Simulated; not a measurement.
# Calculated records

## 2H-MoSSe bilayer (2H stacking) in a perpendicular field

The cell holds 6 atoms: 2 Se, 2 Mo and 2 S. Cell: a = 3.214 Å, b = 3.214 Å, c = 27.458 Å, α = 90.0°, β = 90.0°, γ = 120.0°. Regions: layer 1: 2H-MoSSe, 3 atoms (1 Se, 1 Mo and 1 S); layer 2: 2H-MoSSe, 3 atoms (1 Se, 1 Mo and 1 S). Vacuum lies along c.

```yaml
method: plane-wave DFT, PBE-D3(BJ), built-in PAW (and 1 further level or step)
program: unnamed code
settings_of_one_run: cutoff 420 eV, 18×18×1 k-mesh, smearing width 0.02585 eV, 2 layers, stack 2H-MoSSe bilayer (2H stacking), PAW set soft 2
cost: 12 runs, 10 min in all on 4 threads of Intel Xeon at 2.50GHz (Skylake/Cascade Lake), shared host (the runs of this entry)
notes: The program’s warnings: xc potential rough in thin density. Semilocal functionals give gaps that are too small, and excitons are not included. Spin-orbit coupling is left out, which matters for the bands of elements this heavy.
gap_without_field: 0.871 eV
ionisation_energy_upper_face: 5.84 eV
electron_affinity_upper_face: 4.97 eV
step_between_the_vacuum_levels: 1.41 eV
equivalent_conductor_thickness_atoms_held: 10.8 Å
```

The induced dipole equals that of a perfect conductor 10.81 Å thick, while the outer atoms lie 9.46 Å apart; an out-of-plane ε follows only once a thickness t is chosen, by 1 − 1/ε = 10.81 Å / t. The two faces differ: the vacuum level above lies 1.41 eV higher than the one below.

[Logs are printed without paths, hosts, clocks, repeated set-up lines and the standing remarks that a program may print on its own settings, such as how far it seeks lower states.]

[Hosts, paths, dates, database ids (printed as entryN), source tags and the programs' standing remarks are cut or masked in the printed files.]

[Maps of the electrostatic potential energy from the program leave out the sawtooth potential of an applied field or a dipole correction, so their vacuum need not be flat; planar profiles and work functions include it.]
